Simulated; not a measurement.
# Cu2W in the AlB2 type: Migdal–Eliashberg transition temperature, part 2 of 2

Aim: the phonon-mediated transition temperature of Cu2W in the AlB2 type at ambient pressure, over a range of μ*. The cell shown first is a relaxed one, from steps not shown here.

DFT PBE, scalar-relativistic, plane waves, PAW; PAW set soft_1.

So far, log mean phonon energy ħω_log (meV): step 2 (electron–phonon run: q 3×3×3, k 6×6×9, scattering 12×12×12) 14.8.

The structure was built from a prototype and need not be the compound's stable phase.

## 3. Electron–phonon run: scattering mesh 18×18×20

The next rung changes the scattering mesh, which samples the Fermi surface.

input.yaml

```yaml
crystal:
  lattice:
    - [4.214958484, 0.0, 0.0]
    - [-2.107479242, 3.650261123, 0.0]
    - [0.0, 0.0, 2.5830558304]
  atoms:
    - { symbol: W, position: [0.0, 0.0, 0.0] }
    - { symbol: Cu, position: [0.3333333333, 0.6666666667, 0.5] }
    - { symbol: Cu, position: [0.6666666667, 0.3333333333, 0.5] }
kpoints:
  mp_grid: { grid: [6, 6, 9] }
hamiltonian:
  xc: pbe
  pseudopotentials: { kind: paw, paw: { folder: soft_1 } }
scf:
  occupations: { method: methfessel_paxton, width: 0.2 }
output:
  eigenvalues: true
phonons:
  method: dfpt
  qmesh: [3, 3, 3]
  temperatures: { t_max: 1000, t_step: 50 }
  qpath:
    path:
      - [[0.0, 0.0, 0.0], [0.5, 0.0, 0.0], [0.33333333, 0.33333333, 0.0], [0.0, 0.0, 0.0], [0.0, 0.0, 0.5], [0.5, 0.0, 0.5], [0.33333333, 0.33333333, 0.5], [0.0, 0.0, 0.5]]
      - [[0.5, 0.0, 0.5], [0.5, 0.0, 0.0]]
      - [[0.33333333, 0.33333333, 0.5], [0.33333333, 0.33333333, 0.0]]
    npoints: 10
  electrical_resistivity:
    mesh: [18, 18, 20]
    temperatures: [20.0, 50.0, 77.0, 100.0, 150.0, 200.0, 300.0, 400.0, 600.0, 800.0]
  superconductivity: { mesh: [18, 18, 20] }
```

Started as:

```sh
dft run input.yaml --threads 4 --pin off --max-ram 12288MiB --backend cpu --events-out ev --progress --plain --runs-dir out
```

Numbers of over 12 decimals in the logs are rounded to 6 here.

The program printed:

```text
[...]
Crystal: 3 atoms, lattice volume = 39.742 Å³
Basis set: ecut = 420 eV, 783 PW (Γ), exchange–correlation on 60×60×36 points (8 copies of the dense FFT grid, shifted against one another)
Bands: 32, of which v1, the nominal top of the filled ones, is band 26 counted from 1 (25 counted from 0)
Symmetry: 24 space group operations
k-points: 35 of 324
[...]
SCF iter   1: F=—  HF=-23637.002138 eV  |F-HF|=—  |Δ(HF+E_count)|=         —  Δρ=2.11e-1  dr2=1.11e1  ethr=3.10e-3  ⟨swp⟩=4.3  Hψ=3560  notcnv=0
[...]
SCF iter  10: F=-23635.221202 eV  HF=-23635.221202 eV  |F-HF|=1.09e-11  |Δ(HF+E_count)|=  4.73e-11  S|Δr|=    0.00e0  Δρ=1.14e-7  dr2=3.47e-12  ethr=1.00e-12  ⟨swp⟩=5.6  Hψ=5051  notcnv=0
SCF 1 converged in 10 iterations: F = -23635.221202 eV  dr2 = 3.47e-12
[...]
SCF iter   3: F=-23635.221202 eV  HF=-23635.221202 eV  |F-HF|=3.64e-12  |Δ(HF+E_count)|=  7.28e-12  S|Δr|=    0.00e0  Δρ=1.58e-7  dr2=5.70e-12  ethr=1.00e-12  ⟨swp⟩=1.1  Hψ=2393  notcnv=0
SCF 2 converged in 3 iterations: F = -23635.221202 eV  dr2 = 5.70e-12
[...]
NSCF: frozen V_eff on 35 k-points
[...]
SCF iter   1: F=—  HF=-23637.002138 eV  |F-HF|=—  |Δ(HF+E_count)|=         —  Δρ=2.11e-1  dr2=1.11e1  ethr=3.10e-3  ⟨swp⟩=4.3  Hψ=3560  notcnv=0
[...]
SCF iter  10: F=-23635.221202 eV  HF=-23635.221202 eV  |F-HF|=0.00e0  |Δ(HF+E_count)|=  4.73e-11  S|Δr|=    0.00e0  Δρ=1.15e-7  dr2=3.53e-12  ethr=1.00e-12  ⟨swp⟩=2.0  Hψ=3202  notcnv=0
SCF 3 converged in 10 iterations: F = -23635.221202 eV  dr2 = 3.53e-12
[...]
SCF converged after 10 iterations
[...]
Free energy (F): -23635.221202 eV
[...]
Internal energy: -23635.219354 eV  (E = F + TS)
E sigma→0 (E₀):  -23635.220740 eV
Entropy (-TS):   -0.001848 eV (-0.616 meV/atom)
Fermi energy:    19.045027 eV
[...]
--- Band table (eV; the first three rows and the last of 35) ---
  k-point 0: bands = [... 22 lower, 16.1483, 16.1483, 16.3902, 16.3902, 22.0960, 22.0960, 23.1883, 23.9818, ... 2 higher]
  k-point 1: bands = [... 22 lower, 16.0723, 16.4854, 16.9508, 16.9508, 20.9353, 20.9353, 23.3094, 25.2346, ... 2 higher]
  k-point 2: bands = [... 22 lower, 15.8885, 17.9479, 17.9479, 18.0095, 19.5406, 19.5406, 23.6925, 25.9571, ... 2 higher]
  k-point 34: bands = [... 22 lower, 16.8969, 16.8969, 17.9540, 17.9540, 19.8109, 21.2602, 22.5747, 22.5747, ... 2 higher]
[...]
ASR residual: 7.388e-5 → 0.000e0 eV/Å²; symmetrization residual: 1.524e-7 eV/Å²
  ASR residual per site (eV/Å²): 1.84e-5 7.39e-5 7.39e-5
  Γ frequencies (cm⁻¹): 0.00 0.00 0.00 50.34 129.82 174.50 174.50 257.34 257.34
--- Phonons (arbitrary-q DFPT): 6 irreducible q on the 3×3×3 mesh ---
[...]
interpolated dispersion: 93 rows × 9 modes
[...]
--- Electrical resistivity: potentials and phonons of a 3×3×3 supercell ---
[...]
at the Fermi level of each mesh (of a tensor a third of its trace):
[...]
18×18×20                     1.4263              4.2584    0.4547    0.5225          14.141
         9×9×10                     1.0703              4.5676    0.4112    0.4333          13.217
  resistivity on the deck's mesh, µΩ·cm:
[...]
20.00     7.3454e-2              no     8.6754e-2     8.6754e-2     4.6856e-2       2.0780e-1         8.8157e-2
     50.00      2.0526e0              no      2.3416e0      2.3416e0      1.4747e0        2.7667e0          2.0846e0
     77.00      5.3243e0              no      6.0941e0      6.0941e0      3.7845e0        6.2679e0          5.3523e0
    100.00      8.3177e0              no      9.5505e0      9.5505e0      5.8520e0        9.3400e0          8.3400e0
    150.00      1.4580e1              no      1.6851e1      1.6851e1      1.0038e1        1.5766e1          1.4598e1
    200.00      2.0436e1              no      2.3756e1      2.3756e1      1.3794e1        2.1861e1          2.0463e1
    300.00      3.1532e1              no      3.7008e1      3.7008e1      2.0581e1        3.3533e1          3.1601e1
    400.00      4.2279e1              no      5.0017e1      5.0017e1      2.6803e1        4.4865e1          4.2409e1
    600.00      6.3119e1              no      7.5705e1      7.5705e1      3.7945e1        6.6809e1          6.3388e1
    800.00      8.3132e1              no      1.0089e2      1.0089e2      4.7625e1        8.7913e1          8.3503e1
[...]
vibrations of 27 cells: unjudged by the run; compare a larger repeat
[...]
--- Superconductivity: potentials and phonons of a 3×3×3 supercell ---
           mesh         λ    ħω_log (meV)  μ* declared at (meV)
       18×18×20    0.4547          14.141               17.345
         9×9×10    0.4112          13.217               16.046
  λ by the species' shares of the modes' patterns: W 0.2359, Cu 0.2188
[...]
0.08      1.863         1.903         1.721         1.702         2.124         2.180          2.175
      0.10      1.329         1.355         1.189         1.178         1.575         1.618          1.616
      0.12      0.896         0.912         0.777         0.768         1.136         1.164          1.165
      0.13      0.716         0.728         0.613         0.604         0.954         0.975          0.978
      0.14      0.561         0.570         0.475         0.465         0.796         0.810          0.814
      0.16      0.319         0.324         0.266         0.256         0.541         0.544          0.550
      0.20      0.067         0.067    none_found    none_found         0.232         0.224          0.229
  none_found: no transition down to 0.1 K
[...]
vibrations of 27 cells: unjudged by the run; compare a larger repeat
[...]
```

Run time: 19 min. Hardware: 4 threads of Arm Neoverse V1, shared host; peak memory 6.6 GiB; 75 min of CPU time.

This step gave:

| Item | Value |
| --- | --- |
| resistivity at 300 K | 31.53 μΩ cm, mean of the axes |
| coupling constant λ | 0.4547 |
| density of states at the Fermi level | 1.426 states/eV a spin and cell |
| log mean phonon energy ħω_log | 14.14 meV |
| transport coupling constant λ_tr | 0.5325, 0.5325, 0.5026 (xx, yy, zz) |
| Drude plasma energy | 3.883, 3.883, 4.925 eV (xx, yy, zz) |
| resistivity times mean free path | 10.98, 10.98, 8.396 × 10⁻¹⁶ Ω m² (xx, yy, zz) |
| second-moment phonon energy ħω₂ | 17.34 meV |

An empty cell: under 1 mK by a formula, or no transition down to the floor of the Eliashberg search. Transition temperatures:

```
  μ*  McMillan Tc (K)  Allen–Dynes Tc (K)  isotropic Fermi-surface Tc (K)  isotropic full bandwidth Tc (K)  anisotropic Fermi-surface Tc (K)  anisotropic full bandwidth Tc (K)  anisotropic narrow window Tc (K)
0.08             1.86                 1.9                            1.72                              1.7                              2.12                               2.18                              2.17
 0.1             1.33                1.36                            1.19                             1.18                              1.58                               1.62                              1.62
0.12            0.896               0.912                           0.777                            0.768                              1.14                               1.16                              1.17
0.13            0.716               0.728                           0.613                            0.604                             0.954                              0.975                             0.978
0.14            0.561                0.57                           0.475                            0.465                             0.796                               0.81                             0.814
0.16            0.319               0.324                           0.266                            0.256                             0.541                              0.544                              0.55
 0.2           0.0665              0.0674                               -                                -                             0.232                              0.224                             0.229
```

The Eliashberg function α²F has structure finer than the step of the table below, so its rows give means over 1 meV, whole bins alone (the curve runs from 0.13 to 33.2 meV). Peaks (meV: height): α²F 11.9: 0.412, 14.5: 0.313, 17.6: 0.319, 21.2: 0.226, 29.1: 0.138, 33.0: 0.486; α²F tr 11.9: 0.466, 14.5: 0.395, 17.6: 0.333, 19.4: 0.244, 21.2: 0.185, 22.8: 0.194, 32.5: 0.199.

Table of Eliashberg function α²F by phonon energy; means over each step:

```
phonon energy (meV)      α²F   α²F tr
                  1   9.8e-5   1.2e-4
                  2  0.00199  0.00221
                  3  0.00835   0.0105
                  4   0.0130   0.0177
                  5   0.0154   0.0214
                  6   0.0193   0.0263
                  7   0.0262   0.0345
                  8   0.0370   0.0474
                  9   0.0541   0.0664
                 10    0.109    0.146
                 11    0.268    0.315
                 12    0.359    0.406
                 13    0.216    0.260
                 14    0.216    0.279
                 15    0.141    0.190
                 16   0.0908    0.126
                 17    0.143    0.177
                 18    0.228    0.263
                 19    0.164    0.216
                 20    0.164    0.214
                 21    0.158    0.163
                 22    0.128    0.139
                 23    0.121    0.131
                 24   0.0900   0.0813
                 25   0.0512   0.0414
                 26   0.0193   0.0116
                 27   0.0148   0.0107
                 28   0.0557   0.0443
                 29    0.116   0.0793
                 30   0.0695   0.0510
                 31   0.0537   0.0460
                 32    0.197    0.153
```

The Eliashberg function α²F has structure finer than the step of the table below, so its rows give means over 1 meV, whole bins alone (the curve runs from 0.13 to 33.2 meV). Peaks (meV: height): α²F 11.9: 0.412, 14.5: 0.313, 17.6: 0.319, 21.2: 0.226, 29.1: 0.138, 33.0: 0.486; W 11.9: 0.354, 14.5: 0.278, 17.9: 0.101; Cu 17.6: 0.218, 21.2: 0.182, 29.1: 0.132, 33.0: 0.467.

Eliashberg function α²F against phonon energy; means over each step:

```
phonon energy (meV)      α²F        W       Cu
                  1   9.8e-5   2.3e-5   7.2e-5
                  2  0.00199   5.0e-4  0.00147
                  3  0.00835  0.00178  0.00657
                  4   0.0130  0.00322  0.00969
                  5   0.0154  0.00482   0.0106
                  6   0.0193  0.00718   0.0121
                  7   0.0262   0.0115   0.0148
                  8   0.0370   0.0182   0.0188
                  9   0.0541   0.0288   0.0252
                 10    0.109   0.0652   0.0443
                 11    0.268    0.198   0.0696
                 12    0.359    0.305   0.0538
                 13    0.216    0.178   0.0383
                 14    0.216    0.181   0.0356
                 15    0.141    0.111   0.0300
                 16   0.0908   0.0526   0.0382
                 17    0.143   0.0621   0.0808
                 18    0.228   0.0736    0.154
                 19    0.164   0.0599    0.104
                 20    0.164   0.0678   0.0959
                 21    0.158   0.0407    0.117
                 22    0.128   0.0279   0.0999
                 23    0.121   0.0226   0.0984
                 24   0.0900  0.00788   0.0821
                 25   0.0512  0.00332   0.0479
                 26   0.0193  0.00140   0.0179
                 27   0.0148   6.2e-4   0.0142
                 28   0.0557  0.00308   0.0527
                 29    0.116  0.00572    0.111
                 30   0.0695  0.00248   0.0670
                 31   0.0537  0.00120   0.0525
                 32    0.197  0.00416    0.193
```

Anisotropic full-bandwidth solution, weighted at the Fermi level. Gaps:

```
 mu*  T (K)  mean gap (meV)  5 % (meV)  95 % (meV)  mean Z
 0.1  0.405           0.217       0.14       0.313    1.44
 0.1  0.809           0.204      0.131       0.296    1.44
 0.1   1.21           0.162      0.103       0.238    1.44
 0.1   1.46           0.109     0.0687        0.16    1.44
0.13  0.244           0.124      0.071       0.193    1.44
0.13  0.487           0.116     0.0658       0.181    1.44
0.13  0.731          0.0917     0.0514       0.144    1.44
0.13  0.877          0.0614     0.0342      0.0964    1.44
0.16  0.136          0.0642     0.0306       0.108    1.44
0.16  0.272          0.0597     0.0281       0.101    1.44
0.16  0.408          0.0471     0.0218      0.0798    1.44
0.16   0.49          0.0315     0.0145      0.0535    1.44
```

Table of dTc/da2F by phonon energy:

```
phonon energy (meV)  dTc/da2F (K/meV)
                  2              4.41
                  4              3.04
                  6              2.32
                  8              1.88
                 10              1.58
                 12              1.36
                 14              1.19
                 16              1.05
                 18             0.941
                 20             0.850
                 22             0.773
                 24             0.708
                 26             0.651
                 28             0.603
                 30             0.560
                 32             0.522
```

Share of the Fermi-level states against lambda of a state:

```
lambda of a state  share of the Fermi-level states
            0.325                            0.189
            0.348                           0.0948
            0.370                           0.0932
            0.392                           0.0349
            0.415                           0.0174
            0.437                           0.0615
            0.460                           0.0575
            0.482                           0.0577
            0.504                            0.075
            0.527                            0.101
            0.549                           0.0772
            0.571                           0.0156
            0.594                           0.0301
            0.616                           0.0338
            0.638                           0.0153
            0.661                            0.008
            0.683                           0.0122
            0.706                           0.0121
            0.728                           0.0107
            0.750                           3.0e-4
            0.773                           8.0e-4
            0.795                           0.0017
            0.817                                0
            0.840                           4.0e-4
```

## 4. What came out

| Quantity | Value |
| --- | --- |
| meshes | q 3×3×3, k 6×6×9, scattering 18×18×20 |
| coupling constant λ | 0.455 |
| log mean phonon energy ħω_log | 14.1 meV |
| Allen–Dynes Tc at μ* = 0.1 | 1.36 K |
| Allen–Dynes Tc at μ* = 0.13 | 0.728 K |
| anisotropic Eliashberg Tc at μ* = 0.1 | 1.62 K |
| anisotropic Eliashberg Tc at μ* = 0.13 | 0.975 K |

In the last run (PBE, q 3×3×3, k 6×6×9, scattering 18×18×20), with λ = 0.45 and ħω_log = 14.1 meV, Tc at μ* = 0.13 is 0.72 K by McMillan's formula, 0.73 K by Allen and Dynes's and 0.97 K by the anisotropic Eliashberg equations. Raising μ* from 0.10 to 0.16 lowers the Allen–Dynes value from 1.4 to 0.32 K. The mean gap at a quarter of Tc gives 2Δ/k_B Tc = 2.95, against 3.53 in weak-coupling theory. The gap spreads from 0.071 to 0.19 meV over nine tenths of the Fermi surface. By the run's own test λ is not converged in the fine mesh: it moves by 10 % between the two finest, and by up to 29 % in the other runs. The run's transport test calls it not converged in the mesh; ρ(300 K) moves by 22 % in the component that moves most. These meshes are coarse. Over the runs, λ takes the values 0.492 and 0.455, in the order shown. No spin–orbit coupling, which matters for W. The structure is a hand-built model. The compound is a prototype filled by a generator; whether it can be made, and whether it orders so, was not tested. μ* is a typed number, phonons are harmonic, and spin fluctuations are left out; at μ* = 0.13 McMillan's formula turns 1 % in λ into about 6.0 % in Tc.

[Logs are printed without paths, hosts, clocks, repeated set-up lines and the standing remarks that a program may print on its own settings, such as how far it seeks lower states.]

[Hosts, paths, dates, database ids (printed as entryN), source tags and the programs' standing remarks are cut or masked in the printed files.]
